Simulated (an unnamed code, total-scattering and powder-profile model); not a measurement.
# Cell from a noisy scan: Al3MoAu

Simulated profile: kinematic lines, pseudo-Voigt shape with a Gaussian part from the instrument and a Lorentzian part 0.9λ/(D cos θ) + 4ε tan θ from the sample; no absorption or asymmetry.

Set-up: neutrons of λ = 1.494 Å; 5° to 70° in steps of 0.05°; instrument width H² = U tan²θ + V tan θ + W with U = 0.133, V = -0.0902, W = 0.105 deg²; strongest peak 3000 counts, Poisson noise, background 0.5 % of it at low angle. The phase is pure Al3MoAu. The structure is made up (other elements in a known structure type) and was relaxed with DFT (PBE) in that symmetry; it need not be stable. Peaks picked from the smoothed scan:

| 2θ (°) | height | FWHM (°) |
| --- | --- | --- |
| 13.507 | 2.0 | 0.625 |
| 24.081 | 37.9 | 0.519 |
| 27.158 | 7.1 | 0.539 |
| 30.974 | 61.6 | 0.486 |
| 32.913 | 28.1 | 0.480 |
| 35.727 | 72.1 | 0.521 |
| 41.328 | 41.3 | 0.524 |
| 43.209 | 100.0 | 0.515 |
| 47.262 | 64.3 | 0.528 |
| 53.788 | 30.3 | 0.541 |
| 55.367 | 8.7 | 0.329 |
| 57.553 | 33.9 | 0.544 |
| 64.518 | 60.5 | 0.599 |
| 66.568 | 6.5 | 0.508 |
| 68.966 | 40.1 | 0.588 |

Picked widths are read at half the prominence, so those of peaks with close neighbours or at the end of the range are artefacts.

**Task.** Index the well-separated peaks and refine the cell.

On tetragonal axes (1/d² = (h² + k²)/a² + l²/c²) the peaks free of neighbours at other d are 13.507° = 002, 24.081° = 101, 27.158° = 004, 30.974° = 103, 32.913° = 110, 35.727° = 112, 43.209° = 114, 47.262° = 200, 57.553° = 213, 66.568° = 118. Least squares on the picked positions gives a = 3.7281 Å, c = 12.7162 Å, r.m.s. 0.0145° in 2θ. The other picked peaks are weak, overlap or lie at the end of the range, and are left out of the fit.

The simulation used a = 3.7283 Å, c = 12.7117 Å in I4mm, with crystallites of 25 nm; 22 lines above 0.2 % of the strongest lie in the range and 15 maxima were picked. The fitted edges miss the true ones by up to 0.0045 Å.

All indices obey h+k+l=2n, so the lattice is body-centred (I). The space group sets no further condition on zones or rows. Absences alone leave I4, I-4, I4/m, I422, I4mm, I-4m2, I-42m and I4/mmm; intensities must choose among them.

Run time: 54 s on 4 threads of Arm Neoverse V1, shared host (unnamed code, cell relaxation, PBE, Al3MoAu, 5 atoms, k-mesh 9×9×9, cutoff 420 eV).

[A formula made up here can match a known compound.]
